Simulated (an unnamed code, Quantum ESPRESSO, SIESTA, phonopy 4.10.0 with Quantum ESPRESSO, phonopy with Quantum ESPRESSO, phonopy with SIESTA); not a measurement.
# K3SF (Pm-3m): what a setting does to phonons from forces

Which setting is enough for the force constants of K3SF (Pm-3m)?

Method: DFT LDA, scalar-relativistic, plane waves, JTH PAW pseudopotentials (first level), in Quantum ESPRESSO 7.5.

The structure was built from a prototype and need not be the compound's stable phase.

### Step 1. The starting structure

The structure is cubic, space group Pm-3m (No. 221). Conventional cell: a = 6.118 Å, b = 6.118 Å, c = 6.118 Å, α = 90.00°, β = 90.00°, γ = 90.00°. Nearest to F lie 12 K at 4.33 Å. Nearest to S lie 6 K at 3.06 Å. K has 2 S at 3.06 Å nearest. Farther neighbours and most contacts between anions are not listed.

### Step 2. A probe with smearing

A cheap run with smearing and empty bands tells whether the crystal has a gap, which sets the smearing width and the k meshes later on.

This step: DFT LDA, scalar-relativistic, plane waves, PAW; PAW set soft_1 (unnamed code).

input.yaml reads:

```yaml
crystal:
  lattice:
    - [6.118, 0.0, 0.0]
    - [0.0, 6.118, 0.0]
    - [0.0, 0.0, 6.118]
  atoms:
    - { symbol: F, position: [0.0, 0.0, 0.0] }
    - { symbol: S, position: [0.5, 0.5, 0.5] }
    - { symbol: K, position: [0.5, 0.5, 0.0] }
    - { symbol: K, position: [0.5, 0.0, 0.5] }
    - { symbol: K, position: [0.0, 0.5, 0.5] }
kpoints:
  mp_grid: { grid: [4, 4, 4] }
hamiltonian:
  xc: lda
  pseudopotentials: { kind: paw, paw: { folder: soft_1 }, xc_functional: pbe }
scf:
  occupations: { method: gaussian, width: 0.1 }
output:
  forces: true
  stress: true
  eigenvalues: true
```

Started as:

```bash
> dft run input.yaml --threads 4 --pin off --max-ram 9216MiB --backend cpu --events-out ev --progress --plain --runs-dir out
```

Numbers of over 12 decimals in the logs are rounded to 6 here.

Log:

```text
Engine: dft, x86_64-unknown-linux-gnu
Pseudopotentials: kind: paw
Pseudopotential: F, paw, valence charge 7, recommended cutoff 420 eV (normal), soft_1/F.paw
Pseudopotential: S, paw, valence charge 6, recommended cutoff 420 eV (normal), soft_1/S.paw
Pseudopotential: K, paw, valence charge 9, recommended cutoff 420 eV (normal), soft_1/K.paw
Functional definition: SPW92
  exchange = slater_x
  correlation = pw_c
Crystal: 5 atoms, lattice volume = 228.996 Å³
Basis set: ecut = 420 eV, 4457 PW (Γ)
Bands: 25, of which v1, the nominal top of the filled ones, is band 20 counted from 1 (19 counted from 0)
Symmetry: 48 space group operations
Space group: Pm-3m (ITA 221), of the structure as read, at distance tolerance 6.1e-5 Å
k-points: 10 of 64
Non-local potential: F, projectors of the file, l = 0: 2, l = 1: 2, l = 2: 1
Non-local potential: S, projectors of the file, l = 0: 2, l = 1: 2, l = 2: 1
[...]
Σ components = -6155.323108   (vs F -6155.323108, Δ=0.00e0)
--- Forces (eV/Å), atoms counted from 1 ---
  atom   1  F      0.00000000     0.00000000     0.00000000
  atom   2  S      0.00000000     0.00000000    -0.00000000
  atom   3  K      0.00000000    -0.00000000     0.00000000
  atom   4  K      0.00000000    -0.00000000    -0.00000000
  atom   5  K      0.00000000     0.00000000    -0.00000000
  max |Σ_I F_I| component: 1.01e-28 eV/Å
--- Stress (GPa, compression-positive) ---
       -1.812925      -0.000000       0.000000
        0.000000      -1.812925       0.000000
        0.000000       0.000000      -1.812925
  P = ⅓ Tr σ = -1.8129 GPa (-18.129 kbar)
--- Band table (eV; the first three rows and the last of 10) ---
  k-point 0: bands = [... 16 lower, -0.5943, -0.0402, -0.0402, -0.0402, 1.6881, 4.3067, 4.3067, 4.8977]
  k-point 1: bands = [... 16 lower, -0.5898, -0.3932, -0.0726, -0.0726, 2.1053, 4.0180, 4.6094, 4.9522]
  k-point 2: bands = [... 16 lower, -0.5848, -0.5848, -0.1048, -0.1048, 2.9243, 3.1411, 4.9982, 4.9982]
  k-point 9: bands = [... 16 lower, -0.7550, -0.6120, -0.6120, -0.6120, 4.4644, 4.4644, 4.4644, 4.5198]
[key lines of the parts left out:]
SCF converged after 10 iterations
Free energy (F): -6155.323108 eV
Fermi energy:    0.827117 eV
```

The job ended after 1.9 s (4 threads of Intel Xeon at 2.70GHz, shared host; peak memory 0.49 GiB; 5.8 s of CPU time).

Worked out from the results:

| Quantity | Value |
| --- | --- |
| pressure | -1.813 GPa |
| gap on the k-mesh | 1.728 eV |
| volume per atom | 45.80 Å³ |

A gap of 1.7 eV opens on this mesh, so the crystal is taken as an insulator; the start stands at -1.8 GPa.

### Step 3. The level's own cell, Quantum ESPRESSO LDA

A level has its own equilibrium cell, which is sought here; levels that aren't relaxed below take the first one's cell. Plane waves with JTH PAW potentials: the basis doesn't move with the atoms and converges with the cutoff.

This step: DFT LDA, scalar-relativistic, plane waves, JTH PAW pseudopotentials (Quantum ESPRESSO 7.5).

relax.py reads:

```python
import os
import numpy as np
from ase.io import read, write
from ase.calculators.espresso import Espresso, EspressoProfile
from ase.constraints import FixSymmetry
from ase.optimize import BFGS
from ase.filters import FrechetCellFilter

def calculator(label):
    return Espresso(profile=EspressoProfile(command='mpirun -n 4 pw.x -nk 4', pseudo_dir=os.path.abspath('pseudo')), directory=label,
                    pseudopotentials={'F': 'F.upf', 'S': 'S.upf', 'K': 'K.upf'}, kpts=(4, 4, 4),
                    input_data=dict(ecutwfc=68.0, ecutrho=340.0, occupations='smearing', smearing='gaussian', degauss=0.002, conv_thr=1e-10,
                                    mixing_beta=0.7, electron_maxstep=200, tprnfor=True, tstress=True, disk_io='none'))

atoms = read('POSCAR')
atoms.set_constraint(FixSymmetry(atoms, symprec=1e-3))
atoms.calc = calculator('relax')
opt = BFGS(FrechetCellFilter(atoms), trajectory='relax.traj')
if not opt.run(fmax=0.002, steps=80):
    raise RuntimeError('relaxation not converged')
print('cell', atoms.cell.cellpar().round(4), 'volume per atom', round(atoms.get_volume() / len(atoms), 4))
```

POSCAR reads:

```
F  S  K 
 1.0000000000000000
     6.1180000000000003    0.0000000000000000    0.0000000000000000
     0.0000000000000000    6.1180000000000003    0.0000000000000000
     0.0000000000000000    0.0000000000000000    6.1180000000000003
 F   S   K  
   1   1   3
Direct
  0.0000000000000000  0.0000000000000000  0.0000000000000000
  0.4999999999999999  0.4999999999999999  0.4999999999999999
  0.4999999999999999  0.4999999999999999  0.0000000000000000
  0.4999999999999999  0.0000000000000000  0.4999999999999999
  0.0000000000000000  0.4999999999999999  0.4999999999999999
```

Started as:

```bash
> python relax.py
```

Log:

```text
[clock times left out]
Step          Energy          fmax
BFGS:    0    -6149.692098        0.519119
BFGS:    1    -6149.703290        0.508609
BFGS:    2    -6149.907288        0.174809
BFGS:    3    -6149.925444        0.044353
BFGS:    4    -6149.927365        0.002861
BFGS:    5    -6149.927342        0.000141
cell [ 5.7707  5.7707  5.7707 90.     90.     90.    ] volume per atom 38.4332
```

The steps of the relaxation:

| step | energy less that of the first step (eV) | volume (Å³) |
| --- | --- | --- |
| 1 | 0.0000 | 229.00 |
| 2 | -0.0112 | 227.98 |
| 3 | -0.2152 | 202.20 |
| 4 | -0.2333 | 189.88 |
| 5 | -0.2353 | 192.31 |
| 6 | -0.2352 | 192.17 |

```csv
"conventional cell, symmetrised",before,after,change
a (Å),6.118,5.771,-5.7 %
b (Å),6.118,5.771,-5.7 %
c (Å),6.118,5.771,-5.7 %
volume (Å³/atom),45.80,38.43,-16.1 %
```

Final coordinates:

```
F S K
1.0
     5.77066    0.00000    0.00000
     0.00000    5.77066    0.00000
     0.00000    0.00000    5.77066
F S K
1 1 3
Direct
  0.00000 0.00000 0.00000
  0.50000 0.50000 0.50000
  0.50000 0.50000 0.00000
  0.50000 0.00000 0.50000
  0.00000 0.50000 0.50000
```

Numbers from this step:

```
volume per atom : 38.43 Å³
```

The cutoff is raised for this step, since the stress converges more slowly than the forces and a low one would shrink the cell.

### Step 4. Displaced cells, Quantum ESPRESSO LDA (own cell)

At the zone centre all cells move alike, so single atoms of the unit cell are moved, by 0.02 Å along the few directions that symmetry leaves unlike. A plane-wave run of another program serves as the yardstick of the series.

forces.py reads:

```python
import os
import numpy as np
from ase.io import read, write
from ase.calculators.espresso import Espresso, EspressoProfile
from glob import glob

def calculator(label):
    return Espresso(profile=EspressoProfile(command='mpirun -n 4 pw.x -nk 4', pseudo_dir=os.path.abspath('pseudo')), directory=label,
                    pseudopotentials={'F': 'F.upf', 'S': 'S.upf', 'K': 'K.upf'}, kpts=(4, 4, 4),
                    input_data=dict(ecutwfc=50.0, ecutrho=250.0, occupations='smearing', smearing='gaussian', degauss=0.002, conv_thr=1e-10,
                                    mixing_beta=0.7, electron_maxstep=200, tprnfor=True, tstress=False, disk_io='none'))

forces = []
for name in sorted(glob('POSCAR-*')):
    atoms = read(name, format='vasp')
    atoms.calc = calculator(name.replace('POSCAR', 'disp'))
    forces.append(atoms.get_forces())
    print(name, 'energy', round(atoms.get_potential_energy(), 6), 'eV  largest force', round(float(abs(forces[-1]).max()), 5), 'eV/A', flush=True)
np.save('forces.npy', np.array(forces))
```

POSCAR reads:

```
F  S  K 
 1.0000000000000000
     5.7706613999999963    0.0000000000000000    0.0000000000000000
     0.0000000000000000    5.7706613999999963    0.0000000000000000
     0.0000000000000000    0.0000000000000000    5.7706613999999963
 F   S   K  
   1   1   3
Direct
  0.0000000000000000  0.0000000000000000  0.0000000000000000
  0.5000000000000000  0.5000000000000000  0.5000000000000000
  0.5000000000000000  0.5000000000000000  0.0000000000000000
  0.5000000000000000  0.0000000000000000  0.5000000000000000
  0.0000000000000000  0.5000000000000000  0.5000000000000000
```

displace.py reads:

```python
import phonopy
from phonopy.interface.calculator import read_crystal_structure, write_supercells_with_displacements

cell, info = read_crystal_structure('POSCAR', interface_mode='vasp')
ph = phonopy.Phonopy(cell, supercell_matrix=[1, 1, 1], primitive_matrix='P')
ph.generate_displacements(distance=0.02)
write_supercells_with_displacements('vasp', ph.supercell, ph.supercells_with_displacements)
ph.save('phonopy_disp.yaml')
print(len(ph.supercells_with_displacements), 'displaced supercells of', len(ph.supercell), 'atoms')
```

Started as:

```bash
> python displace.py
> python forces.py
```

Log:

```text
POSCAR-001 energy -6149.885133 eV  largest force 0.01052 eV/A
POSCAR-002 energy -6149.884121 eV  largest force 0.09221 eV/A
POSCAR-003 energy -6149.884505 eV  largest force 0.07951 eV/A
```

The largest force components lie between 0.011 and 0.092 eV/Å. The forces are taken at 50 Ry, well under the cutoff of the relaxation, so they carry a larger basis error.

### Step 5. From forces to phonons, Quantum ESPRESSO LDA (own cell)

Forces over shifts give the constants, symmetry fills in the rest, and the drift of the forces is removed so that the acoustic modes vanish at Γ.

phonons.py reads:

```python
import numpy as np
import phonopy

ph = phonopy.load('phonopy_disp.yaml', produce_fc=False, is_nac=False)
f = np.load('forces.npy')
ph.forces = f - f.mean(axis=1, keepdims=True)
ph.produce_force_constants()
ph.symmetrize_force_constants()
ph.run_qpoints([[0, 0, 0]])
print('THz', np.round(ph.qpoints.frequencies[0], 3))
ph.set_irreps([0, 0, 0], degeneracy_tolerance=0.05)
ph.show_irreps()
```

Started as:

```bash
> python phonons.py
```

Log:

```text
THz [-3.263 -3.263 -3.263 -1.601 -1.601 -1.601 -0.     0.     0.     3.017
  3.017  3.017  8.093  8.093  8.093]

-------------------------------
  Irreducible representations
-------------------------------
q-point: [0. 0. 0.]
Point group: m-3m
Point group at q-point: m-3m

Original rotation matrices:

     1         2         3         4         5         6
 --------  --------  --------  --------  --------  --------
  1  0  0  -1  0  0   0 -1  0   0  1  0  -1  0  0   1  0  0
  0  1  0   0 -1  0   1  0  0  -1  0  0   0 -1  0   0  1  0
  0  0  1   0  0 -1   0  0  1   0  0 -1   0  0  1   0  0 -1

     7         8         9        10        11        12
 --------  --------  --------  --------  --------  --------
  0  1  0   0 -1  0   1  0  0  -1  0  0   0 -1  0   0  1  0
 -1  0  0   1  0  0   0 -1  0   0  1  0  -1  0  0   1  0  0
  0  0  1   0  0 -1   0  0 -1   0  0  1   0  0 -1   0  0  1

    13        14        15        16        17        18
 --------  --------  --------  --------  --------  --------
 -1  0  0   1  0  0   0  1  0   0 -1  0   0  0  1   0  0 -1
  0  1  0   0 -1  0   1  0  0  -1  0  0   1  0  0  -1  0  0
  0  0 -1   0  0  1   0  0 -1   0  0  1   0  1  0   0 -1  0

    19        20        21        22        23        24
 --------  --------  --------  --------  --------  --------
  0  0  1   0  0 -1   0  0  1   0  0 -1   0  0  1   0  0 -1
  0 -1  0   0  1  0  -1  0  0   1  0  0   0  1  0   0 -1  0
  1  0  0  -1  0  0   0 -1  0   0  1  0  -1  0  0   1  0  0

    25        26        27        28        29        30
 --------  --------  --------  --------  --------  --------
  0  0 -1   0  0  1   0  0 -1   0  0  1   0  0 -1   0  0  1
  1  0  0  -1  0  0   0 -1  0   0  1  0  -1  0  0   1  0  0
  0 -1  0   0  1  0  -1  0  0   1  0  0   0  1  0   0 -1  0

    31        32        33        34        35        36
 --------  --------  --------  --------  --------  --------
  0  0 -1   0  0  1   0  1  0   0 -1  0   1  0  0  -1  0  0
[...]
37        38        39        40        41        42
 --------  --------  --------  --------  --------  --------
[...]
43        44        45        46        47        48
 --------  --------  --------  --------  --------  --------
[...]
Transformation matrix:

 1.000  0.000  0.000
 0.000  1.000  0.000
 0.000  0.000  1.000

Rotation matrices after transformation matrix:

     E         i        C4        S4       C4^2       sgh
 --------  --------  --------  --------  --------  --------
[...]
C4        S4       C4^2       sgh       C2        sgd
 --------  --------  --------  --------  --------  --------
[...]
C4^2       sgh       C2        sgd       C3        S6
 --------  --------  --------  --------  --------  --------
[...]
C2        sgd       C3        S6        C4        S4
 --------  --------  --------  --------  --------  --------
[...]
C3        S6        C2        sgd       C3        S6
 --------  --------  --------  --------  --------  --------
[...]
C4        S4        C3        S6        C4        S4
 --------  --------  --------  --------  --------  --------
[...]
0  1  0   0 -1  0   0  0  1   0  0 -1   0  0  1   0  0 -1
  1  0  0  -1  0  0   1  0  0  -1  0  0   0 -1  0   0  1  0

    C3        S6        C2        sgd       C3        S6
 --------  --------  --------  --------  --------  --------
  0 -1  0   0  1  0  -1  0  0   1  0  0   0 -1  0   0  1  0
  0  0  1   0  0 -1   0  0  1   0  0 -1   0  0 -1   0  0  1
 -1  0  0   1  0  0   0  1  0   0 -1  0   1  0  0  -1  0  0

    C2        sgd       C3        S6        C4        S4
 --------  --------  --------  --------  --------  --------
 -1  0  0   1  0  0   0  1  0   0 -1  0   1  0  0  -1  0  0
  0  0 -1   0  0  1   0  0 -1   0  0  1   0  0 -1   0  0  1
  0 -1  0   0  1  0  -1  0  0   1  0  0   0  1  0   0 -1  0

Character table:

  1 (  -3.263): T1u
    ( 3,   0.0) ( 3, 180.0) ( 1,   0.0) ( 1, 180.0) ( 1, 180.0) ( 1,   0.0)
    ( 1,   0.0) ( 1, 180.0) ( 1, 180.0) ( 1,   0.0) ( 1, 180.0) ( 1,   0.0)
    ( 1, 180.0) ( 1,   0.0) ( 1, 180.0) ( 1,   0.0) ( 0,   0.0) ( 0,   0.0)
    ( 1, 180.0) ( 1,   0.0) ( 0,   0.0) ( 0,   0.0) ( 1,   0.0) ( 1, 180.0)
    ( 0,   0.0) ( 0,   0.0) ( 1, 180.0) ( 1,   0.0) ( 0,   0.0) ( 0,   0.0)
    ( 1,   0.0) ( 1, 180.0) ( 0,   0.0) ( 0,   0.0) ( 1,   0.0) ( 1, 180.0)
    ( 0,   0.0) ( 0,   0.0) ( 1, 180.0) ( 1,   0.0) ( 0,   0.0) ( 0,   0.0)
    ( 1, 180.0) ( 1,   0.0) ( 0,   0.0) ( 0,   0.0) ( 1,   0.0) ( 1, 180.0)

  4 (  -1.601): T2u
    ( 3,   0.0) ( 3, 180.0) ( 1, 180.0) ( 1,   0.0) ( 1, 180.0) ( 1,   0.0)
    ( 1, 180.0) ( 1,   0.0) ( 1, 180.0) ( 1,   0.0) ( 1,   0.0) ( 1, 180.0)
    ( 1, 180.0) ( 1,   0.0) ( 1,   0.0) ( 1, 180.0) ( 0,   0.0) ( 0,   0.0)
    ( 1,   0.0) ( 1, 180.0) ( 0,   0.0) ( 0,   0.0) ( 1, 180.0) ( 1,   0.0)
    ( 0,   0.0) ( 0,   0.0) ( 1,   0.0) ( 1, 180.0) ( 0,   0.0) ( 0,   0.0)
    ( 1, 180.0) ( 1,   0.0) ( 0,   0.0) ( 0,   0.0) ( 1, 180.0) ( 1,   0.0)
    ( 0,   0.0) ( 0,   0.0) ( 1,   0.0) ( 1, 180.0) ( 0,   0.0) ( 0,   0.0)
    ( 1,   0.0) ( 1, 180.0) ( 0,   0.0) ( 0,   0.0) ( 1, 180.0) ( 1,   0.0)

  7 (  -0.000): T1u
[...]
10 (   3.017): T1u
[...]
13 (   8.093): T1u
    ( 3,   0.0) ( 3, 180.0) ( 1,   0.0) ( 1, 180.0) ( 1, 180.0) ( 1,   0.0)
    ( 1,   0.0) ( 1, 180.0) ( 1, 180.0) ( 1,   0.0) ( 1, 180.0) ( 1,   0.0)
    ( 1, 180.0) ( 1,   0.0) ( 1, 180.0) ( 1,   0.0) ( 0,   0.0) ( 0,   0.0)
    ( 1, 180.0) ( 1,   0.0) ( 0,   0.0) ( 0,   0.0) ( 1,   0.0) ( 1, 180.0)
    ( 0,   0.0) ( 0,   0.0) ( 1, 180.0) ( 1,   0.0) ( 0,   0.0) ( 0,   0.0)
    ( 1,   0.0) ( 1, 180.0) ( 0,   0.0) ( 0,   0.0) ( 1,   0.0) ( 1, 180.0)
    ( 0,   0.0) ( 0,   0.0) ( 1, 180.0) ( 1,   0.0) ( 0,   0.0) ( 0,   0.0)
    ( 1, 180.0) ( 1,   0.0) ( 0,   0.0) ( 0,   0.0) ( 1,   0.0) ( 1, 180.0)
```

Numbers from this step:

```
highest optical zone-centre mode (no LO-TO term) : 270.0 cm⁻¹
lowest optical zone-centre mode                  : -108.8 cm⁻¹
```

No LO-TO term; unit eigenvectors of the mass-weighted matrix. Modes at Γ, with each element's share of the kinetic energy (negative means imaginary):

| mode | frequency (cm⁻¹) | symmetry | F % | S % | K % |
| --- | --- | --- | --- | --- | --- |
| 1 | -108.8 | T1u | 70 | 1 | 28 |
| 2 | -108.8 | T1u | 70 | 1 | 28 |
| 3 | -108.8 | T1u | 70 | 1 | 28 |
| 4 | -53.4 | T2u | 0 | 0 | 100 |
| 5 | -53.4 | T2u | 0 | 0 | 100 |
| 6 | -53.4 | T2u | 0 | 0 | 100 |
| 7 | 0.0 | T1u | 11 | 19 | 70 |
| 8 | 0.0 | T1u | 11 | 19 | 70 |
| 9 | 0.0 | T1u | 11 | 19 | 70 |
| 10 | 100.6 | T1u | 18 | 30 | 52 |
| 11 | 100.6 | T1u | 18 | 30 | 51 |
| 12 | 100.6 | T1u | 18 | 30 | 52 |
| 13 | 270.0 | T1u | 0 | 50 | 50 |
| 14 | 270.0 | T1u | 0 | 50 | 50 |
| 15 | 270.0 | T1u | 0 | 50 | 50 |

Displacements in mode 2 (-108.8 cm⁻¹), the largest set to 1:
```
F1  -0.05  0.49  1.00
S2  -0.01  0.05  0.10
K3   0.02 -0.15  0.05
K4   0.02  0.03 -0.31
K5   0.00 -0.15 -0.31
```

Displacements in mode 4 (-53.4 cm⁻¹), the largest set to 1:
```
F1   0.00  0.00  0.00
S2   0.00  0.00  0.00
K3   0.00  0.00  0.00
K4   0.00  0.00  1.00
K5   0.00  0.00 -1.00
```

The lowest optical mode at Γ is imaginary, 109i cm⁻¹.

### Step 6. Displaced cells, shift 0.02 Å

A small shift can drown in the noise of the forces and a large one picks up anharmonic terms, so the shift is scanned. Strictly confined atomic orbitals (TZP) keep the basis small; forces then carry an error of the basis and a ripple from the real-space grid.

This step: DFT LDA, numerical atomic orbitals (TZP), PseudoDojo norm-conserving pseudopotentials converted to PSML (SIESTA 5.4.2).

forces.py reads:

```python
import os
import numpy as np
from ase.io import read, write
from ase.units import Rydberg
from ase.calculators.siesta import Siesta
from ase.calculators.siesta.parameters import Species
from glob import glob

def calculator(label):
    return Siesta(label='siesta', directory=label, command='mpirun -n 4 siesta < PREFIX.fdf > PREFIX.out', xc='PW92', basis_set='TZP',
                  energy_shift=0.002 * Rydberg, mesh_cutoff=800 * Rydberg, spin='non-polarized', pseudo_path=os.path.abspath('pseudo'), symlink_pseudos=True,
                  species=[Species(symbol=e, basis_set='TZP', pseudopotential=e + '.psml') for e in ['F', 'S', 'K']],
                  fdf_arguments={'kgrid.MonkhorstPack': ['4 0 0 0.0', '0 4 0 0.0', '0 0 4 0.0'], 'SCF.DM.Tolerance': 1e-6, 'MaxSCFIterations': 200, 'SCF.MustConverge': True,
                                 'ElectronicTemperature': '0.01 eV', 'SCF.Mixer.Weight': 0.2, 'SCF.Mixer.History': 8, 'Diag.ParallelOverK': True,
                                 'Grid.CellSampling': ['0.5 0.5 0.0', '0.5 0.0 0.5', '0.0 0.5 0.5']})

forces = []
for name in sorted(glob('POSCAR-*')):
    atoms = read(name, format='vasp')
    atoms.calc = calculator(name.replace('POSCAR', 'disp'))
    forces.append(atoms.get_forces())
    print(name, 'energy', round(atoms.get_potential_energy(), 6), 'eV  largest force', round(float(abs(forces[-1]).max()), 5), 'eV/A', flush=True)
np.save('forces.npy', np.array(forces))
```

POSCAR is that of step 4.

displace.py is that of step 4.

Started as:

```bash
> python displace.py
> python forces.py
```

Log:

```text
POSCAR-001 energy -3414.681807 eV  largest force 0.01087 eV/A
POSCAR-002 energy -3414.680454 eV  largest force 0.1279 eV/A
POSCAR-003 energy -3414.681015 eV  largest force 0.10915 eV/A
```

The largest force components lie between 0.011 and 0.13 eV/Å.

(Part 1 of 3 ends here.)

[Host names and launcher messages were left out of these logs when they were recorded.]

[Logs are printed without paths, hosts, clocks, repeated set-up lines and the standing remarks that a program may print on its own settings, such as how far it seeks lower states.]

[Hosts, paths, dates, database ids (printed as entryN), source tags and the programs' standing remarks are cut or masked in the printed files.]
